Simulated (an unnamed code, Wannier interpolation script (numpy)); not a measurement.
# Spin Hall response of 1T TiSe2 monolayer

Wanted: a Wannier model of 1T TiSe2 monolayer with spin–orbit coupling and its spin Hall conductivity.

Program: the unnamed code. Level of theory: PBE, plane waves, spinors with spin–orbit coupling; Wannier interpolation. Results are calculated unless marked as measured.

### 1. Set-up

The cell holds 3 atoms: 1 Ti and 2 Se. Its edges and angles: a = 3.842 Å, b = 3.842 Å, c = 16.230 Å, α = 90.0°, β = 90.0°, γ = 120.0°. own sheet built from covalent radii, 13 A of vacuum; start for a relaxation. Vacuum lies along c.

 

### 2. Coarse relaxation

The built sheet is only a guess, so atoms and in-plane cell are relaxed first, cheaply: no spin–orbit coupling and a coarse mesh. The height of the cell is held.

The input, input.yaml:

```yaml
crystal:
  lattice:
    - [3.8416, 0.0, 0.0]
    - [-1.9208, 3.326923, 0.0]
    - [0.0, 0.0, 16.23]
  atoms:
    - { symbol: Ti, position: [0.0, 0.0, 0.5] }
    - { symbol: Se, position: [0.33333333, 0.66666667, 0.5995455] }
    - { symbol: Se, position: [0.66666667, 0.33333333, 0.4004545] }
kpoints:
  mp_grid: { grid: [5, 5, 1] }
scf:
  occupations: { method: fermi_dirac, width: 0.05 }
  max_iter: 100
hamiltonian:
  xc: pbe
relax:
  adjacent_minimum: "off"
  f_tol: 0.05
  max_steps: 40
  cell: { fix: [c, alpha, beta] }
```

The run is started by

```bash
> dft run input.yaml --threads 4 --pin off --max-ram 10240MiB --backend cpu --events-out ev --progress --plain --runs-dir out
```

Numbers of over 12 decimals in the logs are rounded to 6 here.

The program printed:

```text
Engine: dft, x86_64-unknown-linux-gnu
Pseudopotentials: kind: paw
Pseudopotential: Ti, paw, valence charge 12, recommended cutoff 420 eV (normal), Ti.paw
Pseudopotential: Se, paw, valence charge 16, recommended cutoff 420 eV (normal), Se.paw
Functional definition: PBE
  parameter kappa = 0.804
  parameter beta = 0.066725
  exchange = pbe_x(kappa = kappa, mu = beta*pi^2/3)
[...]
F+E_penalty+E_count = -13441.16417805 eV   max|allowed force component| = 1.235e-2 eV/Å   (the final SCF, on the basis selected at the relaxed cell)
  cell:  # Å, volume = 175.2830 Å³
    - [3.531387, 0.0, 0]
    - [-1.765694, 3.058271, 0]
    - [0, 0, 16.23]
  atoms:
    - { symbol: Ti, position: [0, 0, 0.5] }
    - { symbol: Se, position: [0.333333, 0.666667, 0.595870] }
    - { symbol: Se, position: [0.666667, 0.333333, 0.404130] }
[key lines of the parts left out:]
SCF converged after 7 iterations
Free energy (F): -13441.164178 eV
Fermi energy:    0.205155 eV
P = ⅓ Tr σ = -0.0162 GPa (-0.162 kbar)
```

Wall time 2.9 s (4 threads of AMD EPYC 9R14 (Zen 4), shared host); peak memory 0.56 GiB; 8.8 s of CPU time.

Step by step:

```tsv
step	energy less that of the first step (eV)	largest force component (eV/Å)	pressure (GPa)	volume (Å³)
1	0.0000	1.3954	-4.13	207.43
2	-0.4366	0.3809	-0.68	196.71
3	-0.6095	0.1356	-0.33	180.84
4	-0.6117	0.1630	0.29	169.77
5	-0.6274	0.0120	-0.02	175.28
6*	-0.6264	0.0124	-0.02	175.28
```

Relaxation steps marked * repeat the geometry before them on a plane-wave basis chosen anew for their cell, so energy and pressure can jump there.

The run keeps the 12 symmetry operations that it works with, so distortions that break them were not tested.

```tsv
cell as run	before	after	change
a (Å)	3.842	3.531	-8.1 %
b (Å)	3.842	3.531	-8.1 %
```

The atoms that moved most (Å, along periodic axes as changes of fractional coordinates times the final cell, across vacuum about the mean position):

```tsv
atom	dx	dy	dz	length
Se3	0.000	0.000	0.060	0.060
Se2	0.000	0.000	-0.060	0.060
```

Final coordinates:

```cif
data_structure
_symmetry_space_group_name_H-M 'P 1'
_symmetry_Int_Tables_number 1
_cell_length_a 3.5314
_cell_length_b 3.5314
_cell_length_c 16.2300
_cell_angle_alpha 90.000
_cell_angle_beta 90.000
_cell_angle_gamma 120.000
_cell_volume 175.28
loop_
_atom_site_label
_atom_site_type_symbol
_atom_site_fract_x
_atom_site_fract_y
_atom_site_fract_z
_atom_site_occupancy
Ti1 Ti 0.00000 0.00000 0.50000 1
Se2 Se 0.33333 0.66667 0.59587 1
Se3 Se 0.66667 0.33333 0.40413 1
```

### 3. Relaxation

A finer mesh and a tighter force limit carry the relaxation on; a new start also renews the basis for the changed cell.

The input, input.yaml:

```yaml
crystal:
  lattice:
    - [3.5313871341, 0.0, 0.0]
    - [-1.765693567, 3.0582709687, 0.0]
    - [0.0, 0.0, 16.23]
  atoms:
    - { symbol: Ti, position: [0.0, 0.0, 0.5] }
    - { symbol: Se, position: [0.3333333333, 0.6666666667, 0.5958703214] }
    - { symbol: Se, position: [0.6666666667, 0.3333333333, 0.4041296786] }
kpoints:
  mp_grid: { grid: [8, 8, 1] }
scf:
  occupations: { method: fermi_dirac, width: 0.05 }
  max_iter: 100
hamiltonian:
  xc: pbe
relax:
  adjacent_minimum: "off"
  f_tol: 0.01
  max_steps: 60
  cell: { fix: [c, alpha, beta] }
```

The program printed:

```text
[...]
Crystal: 3 atoms, lattice volume = 175.283 Å³
Basis set: ecut = 420 eV, 3409 PW (Γ), exchange–correlation on 48×48×240 points (8 copies of the dense FFT grid, shifted against one another)
Bands: 27, of which v1, the nominal top of the filled ones, is band 22 counted from 1 (21 counted from 0)
Symmetry: 12 space group operations
[...]
k-points: 10 of 64
[...]
0.000000      -0.000000       0.001356
  P = ⅓ Tr σ = 0.0147 GPa (0.147 kbar)
--- Relaxed structure (3 steps of the walk, 2 accepted, 1 SCFs on fresh bases) ---
[...]
cell:  # Å, volume = 175.9663 Å³
    - [3.538264, -2.892366660603746e-11, 0]
    - [-1.769132, 3.064226, 0]
    - [0, 0, 16.23]
  atoms:
    - { symbol: Ti, position: [0, 0, 0.5] }
    - { symbol: Se, position: [0.333333, 0.666667, 0.595426] }
    - { symbol: Se, position: [0.666667, 0.333333, 0.404574] }
[key lines of the parts left out:]
SCF converged after 6 iterations
Free energy (F): -13441.194437 eV
Fermi energy:    0.150190 eV
```

Run time: 2.1 s. Hardware: 4 threads; peak memory 0.56 GiB; 7 s of CPU time.

Relaxation path:

```tsv
step	energy less that of the first step (eV)	largest force component (eV/Å)	pressure (GPa)	volume (Å³)
1	0.0000	0.0476	0.00	175.28
2	0.0000	0.0671	0.07	176.60
3	-0.0005	0.0005	0.01	175.97
4*	-0.0005	0.0005	0.01	175.97
```

Relaxation steps marked * repeat the geometry before them on a plane-wave basis chosen anew for their cell, so energy and pressure can jump there. Relaxation step 2 was tried and not accepted.

Forces are held to the 12 operations that the run works with; a distortion that breaks them can't arise in this run.

```tsv
cell as run	before	after	change
a (Å)	3.531	3.538	+0.2 %
b (Å)	3.531	3.538	+0.2 %
```

Final coordinates:

```xyz
3
Lattice="3.5383 0.0000 0.0000 -1.7691 3.0642 0.0000 0.0000 0.0000 16.2300" Properties=species:S:1:pos:R:3
Ti    0.0000    0.0000    8.1150
Se    0.0000    2.0428    9.6638
Se    1.7691    1.0214    6.5662
```

### 4. Self-consistent run

Without spin–orbit coupling the spin Hall conductivity of a non-magnetic crystal vanishes, so the run uses two-component states. It also sets the energy scale for the windows of the Wannier step. A path through the zone is solved too, as a test for the model.

The input, input.yaml:

```yaml
crystal:
  lattice:
    - [3.5382638888, 0.0, 0.0]
    - [-1.7691319444, 3.064226413, 0.0]
    - [0.0, 0.0, 16.23]
  atoms:
    - { symbol: Ti, position: [0.0, 0.0, 0.5] }
    - { symbol: Se, position: [0.3333333333, 0.6666666667, 0.5954259643] }
    - { symbol: Se, position: [0.6666666667, 0.3333333333, 0.4045740357] }
kpoints:
  mp_grid: { grid: [7, 7, 1] }
  band_path:
    path:
      - [0.0, 0.0, 0.0]
      - [0.5, 0.0, 0.0]
      - [0.3333333333, 0.3333333333, 0.0]
      - [0.0, 0.0, 0.0]
    npoints: 15
scf:
  occupations: { method: fermi_dirac, width: 0.05 }
  n_extra_bands: 14
  max_iter: 120
hamiltonian:
  xc: pbe
magnetization:
  noncollinear: true
  spin_orbit: true
output:
  write_bands: true
  eigenvalues: true
checkpoint:
  write: ck
```

The program printed:

```text
[...]
non-collinear run that drives no moment, with spin-orbit: no starting moment large enough to seed its density (crystal.atoms[].spin), no starting occupations that ask for one, no magnetisation constraint and no magnetic field, so the semilocal B_xc is pinned to zero
Crystal: 3 atoms, lattice volume = 175.966 Å³
Basis set: ecut = 420 eV, 3409 PW (Γ)
Bands: 58, of which v1, the nominal top of the filled ones, is band 44 counted from 1 (43 counted from 0)
Symmetry: 12 space group operations + 12 with time reversal
[...]
k-points: 8 of 49
Projection manifold: j_resolved (fully-relativistic pseudo-atomic orbitals)
[...]
SCF iter   1: F=—  HF=-13442.085462 eV  |F-HF|=—  |Δ(HF+E_count)|=         —  Δρ=3.11e-2  dr2=2.12e0  dr2_m=0.00e0 (ungated)  ethr=3.10e-3  |M|=0.00e0 ∫|m|=0.00e0 μB  |m|>n=0.0e0 m-floor=0.0e0 τ_xc=0.0e0  β_m=1.00  ⟨swp⟩=10.0  Hψ=1218  notcnv=0  defer=10
[...]
spin=Noncollinear: LDOS preconditioning applied to the charge; magnetization (m_x, m_y, m_z) channels mix plain (no charge-response kernel on spin).
SCF iter   2: F=—  HF=-13442.452782 eV  |F-HF|=—  |Δ(HF+E_count)|=   3.67e-1  Δρ=4.41e-2  dr2=4.40e0  dr2_m=0.00e0 (ungated)  ethr=3.10e-3  |M|=0.00e0 ∫|m|=0.00e0 μB  |m|>n=0.0e0 m-floor=0.0e0 τ_xc=0.0e0  β_m=0.61  ⟨swp⟩=3.1  Hψ=534  notcnv=0  defer=30
[...]
SCF iter   9: F=-13441.594779 eV  HF=-13441.594779 eV  |F-HF|=6.08e-9  |Δ(HF+E_count)|=   3.98e-9  Δρ=2.34e-6  dr2=1.24e-8  dr2_m=0.00e0 (ungated)  ethr=2.27e-10  |M|=0.00e0 ∫|m|=0.00e0 μB  |m|>n=0.0e0 m-floor=0.0e0 τ_xc=0.0e0  ⟨swp⟩=13.5  Hψ=850  notcnv=0
SCF 1 converged in 9 iterations: F = -13441.594779 eV  dr2 = 1.24e-8
[...]
NSCF: frozen V_eff on 46 k-points
SCF converged after 9 iterations
Magnetization: |M| = 0.0000 μB,  M = (+0.0000, +0.0000, +0.0000) μB
Absolute magnetization: 0.0000 μB (∫|m|)
  site 0: m = (+0.0000, +0.0000, +0.0000) μB, |m| = 0.0000 μB  (R = 1.06 Å)
  site 1: m = (+0.0000, +0.0000, +0.0000) μB, |m| = 0.0000 μB  (R = 1.06 Å)
  site 2: m = (+0.0000, +0.0000, +0.0000) μB, |m| = 0.0000 μB  (R = 1.06 Å)
Free energy (F): -13441.594779 eV
[...]
Internal energy: -13441.586395 eV  (E = F + TS)
E sigma→0 (E₀):  -13441.590587 eV
Entropy (-TS):   -0.008383 eV (-2.794 meV/atom)
Fermi energy:    0.162759 eV
[...]
--- Band table (eV; the first three rows and the last of 8) ---
  k-point 0: bands = [... 40 lower, 0.5134, 0.5134, 0.6513, 0.6513, 0.6540, 0.6540, 0.8271, 0.8271, ... 10 higher]
  k-point 1: bands = [... 40 lower, -0.7462, -0.7462, -0.1971, -0.1971, 0.7167, 0.7167, 1.4002, 1.4002, ... 10 higher]
  k-point 2: bands = [... 40 lower, -1.0372, -1.0372, -0.7252, -0.7252, 0.4053, 0.4053, 1.6245, 1.6245, ... 10 higher]
  k-point 7: bands = [... 40 lower, -2.1584, -2.1584, -1.8645, -1.8645, 1.2524, 1.2524, 1.5586, 1.5586, ... 10 higher]
```

The job ended after 12 s (4 threads; peak memory 1.1 GiB).

Numbers from this step:

```yaml
fermi_energy: 0.1628 eV
```

The run, held to time reversal, converged; its Fermi energy lies at 0.16 eV on this program's zero.

### 5. Topological invariants

The run restarts from the converged density, follows the filled states over planes of the zone, and reads parities where the symmetry of the state allows it.

input.yaml, the sections that differ from step 4:

```yaml
kpoints:
  mp_grid: { grid: [7, 7, 1] }
checkpoint:
  read: ck
output:
  topological_invariants: true
# crystal, scf, hamiltonian, magnetization: as in step 4
```

The program printed:

```text
[...]
Crystal: 3 atoms, lattice volume = 175.966 Å³
Basis set: ecut = 420 eV, 3409 PW (Γ)
Bands: 58, of which v1, the nominal top of the filled ones, is band 44 counted from 1 (43 counted from 0)
Symmetry: 12 space group operations + 12 with time reversal
[...]
k-points: 8 of 49
[...]
--- Topological invariants of the lowest 44 bands, as many as the electrons (of this functional, at the state reached) ---
  two sampled axes: the sheet's index is ν = 1
  bands 44 and 45 are separated throughout the plane, as estimated from the states at the SCF's k-points
  smallest direct gap kept (no minimum is searched for): 0.0027 eV, known to 1.3e-4 eV, at k = (0.0000, 0.0000, 0.0000) in reciprocal vectors
  plane       ν
  k3 = 0      1
[key lines of the parts left out:]
Converged-ψ floor refinement (derivative, response, wavefunction or occupation consumer): ⟨swp⟩=6.5  Hψ=1842  notcnv=0
SCF converged after 3 iterations
Magnetization: |M| = 0.0000 μB,  M = (+0.0000, +0.0000, +0.0000) μB
Free energy (F): -13441.594779 eV
Fermi energy:    0.162822 eV
```

It took 19 s on 4 threads; peak memory 1.3 GiB; 66 s of CPU time.

Planes of the zone:

```tsv
normal	place	result
b3	centre	ν = 1
```

Odd-parity filled bands at the time-reversal-invariant points:

```tsv
k	odd bands
(0.0, 0.0, 0.0)	22
(0.0, 0.5, 0.0)	24
(0.5, 0.0, 0.0)	24
(0.5, 0.5, 0.0)	24
```

The Z₂ index is 1: the filled bands are those of a quantum spin Hall system, with protected edge states across the direct gap. But these bands overlap the next ones in energy by 0.45 eV, so the system conducts: the index belongs to the lowest 44 bands, and no quantised response follows.

### 6. The Wannier set

The dense sums are done on a tight-binding model made from this coarse mesh. The frozen window covers the Fermi energy, where the model has to be best; the outer window reaches high to give the trial orbitals states to project on.

Trial orbitals: Ti 4s, Ti 3d, Se 4s and Se 4p (28 spinor functions). The windows are counted from the Fermi energy of the run before: outer to 11.9 eV above it, frozen to 3.0 eV.

Changes to input.yaml since step 5:

```diff
@@ -23,2 +23,10 @@
 output:
-  topological_invariants: true
+  wannier:
+    kmesh: [5, 5, 1]
+    projections:
+      - { species: Ti, l: s, shell: 4 }
+      - { species: Ti, l: d, shell: 3 }
+      - { species: Se, l: s, shell: 4 }
+      - { species: Se, l: p, shell: 4 }
+    seedname: w
+    disentanglement: { window: [-13.57, 12.07], frozen_window: [-13.57, 3.16] }
```

The program printed:

```text
[...]
Crystal: 3 atoms, lattice volume = 175.966 Å³
Basis set: ecut = 420 eV, 3409 PW (Γ)
Bands: 58, of which v1, the nominal top of the filled ones, is band 44 counted from 1 (43 counted from 0)
Symmetry: 12 space group operations + 12 with time reversal
[...]
k-points: 8 of 49
Projection manifold: j_resolved (fully-relativistic pseudo-atomic orbitals)
[...]
SCF iter   3: F=-13441.594779 eV  HF=-13441.594779 eV  |F-HF|=7.44e-10  |Δ(HF+E_count)|=   1.40e-9  Δρ=6.20e-7  dr2=8.74e-10  dr2_m=0.00e0 (ungated)  ethr=2.49e-11  |M|=0.00e0 ∫|m|=0.00e0 μB  |m|>n=0.0e0 m-floor=0.0e0 τ_xc=0.0e0  ⟨swp⟩=1.0  Hψ=585  notcnv=0
SCF 1 converged in 3 iterations: F = -13441.594779 eV  dr2 = 8.74e-10
[...]
WARN: eigensolver did not converge (k=0): 4 band(s) unlocked after 20 sweeps at ethr=1.63e-12 eV (storage-precision floor; scheduled 1.00e-12 eV) (lowest unlocked band 54, counted from 0; max residual 1.61e-4 eV among the unlocked bands, 1.61e-4 eV over every band; other slots of this pass that fall short are told together in one closing line; warning suppressed until the next SCF loop or pass starts)
WARN: eigensolver did not converge in 7 slots of this pass, the one above among them; of largest residual over every band (k=0): 4 band(s) unlocked (lowest unlocked band 54, counted from 0; max residual 1.61e-4 eV among the unlocked bands, 1.61e-4 eV over every band); of lowest unlocked band (k=0): band 54
the Wannier pass solved 7 of the 25 points of its mesh, and has the states at the others by symmetry: states obtained by the crystal's operations at points that were solved too leave a residual of 8.83e-13 eV (read by the count's bands and the next), within 1.11e-5 eV
[...]
SCF converged after 3 iterations
Magnetization: |M| = 0.0000 μB,  M = (+0.0000, +0.0000, +0.0000) μB
Absolute magnetization: 0.0000 μB (∫|m|)
  site 0: m = (+0.0000, +0.0000, +0.0000) μB, |m| = 0.0000 μB  (R = 1.06 Å)
  site 1: m = (+0.0000, +0.0000, +0.0000) μB, |m| = 0.0000 μB  (R = 1.06 Å)
  site 2: m = (+0.0000, +0.0000, +0.0000) μB, |m| = 0.0000 μB  (R = 1.06 Å)
Free energy (F): -13441.594779 eV
[...]
Internal energy: -13441.586395 eV  (E = F + TS)
E sigma→0 (E₀):  -13441.590587 eV
Entropy (-TS):   -0.008383 eV (-2.794 meV/atom)
Fermi energy:    0.162822 eV
[...]
--- Band table (eV; the first three rows and the last of 8) ---
  k-point 0: bands = [... 40 lower, 0.5135, 0.5135, 0.6514, 0.6514, 0.6541, 0.6541, 0.8272, 0.8272, ... 10 higher]
  k-point 1: bands = [... 40 lower, -0.7461, -0.7461, -0.1971, -0.1971, 0.7168, 0.7168, 1.4003, 1.4003, ... 10 higher]
  k-point 2: bands = [... 40 lower, -1.0371, -1.0371, -0.7252, -0.7252, 0.4054, 0.4054, 1.6245, 1.6245, ... 10 higher]
  k-point 7: bands = [... 40 lower, -2.1584, -2.1584, -1.8645, -1.8645, 1.2525, 1.2525, 1.5586, 1.5586, ... 10 higher]
```

Elapsed: 19 s, on 4 threads; peak memory 1.3 GiB; 70 s of CPU time.

The run warns that some states missed the solver's threshold; the test on the path below shows whether that reached the model.

The run wrote the overlaps, projections and energies for the next step.

[end of part 1 of 2]

[Logs and program files are shortened in this print: banners, set-up blocks, solver, clock and traceback lines can be left out without a mark of their own.]

[Logs are printed without paths, hosts, clocks, repeated set-up lines and the standing remarks that a program may print on its own settings, such as how far it seeks lower states.]

[Hosts, paths, dates, database ids (printed as entryN), source tags and the programs' standing remarks are cut or masked in the printed files.]

[Where a cell is said to come from a database of computed structures, the database is the Materials Project.]

[Lattice constants of own cells that a recipe calls measured were typed without a cited source.]
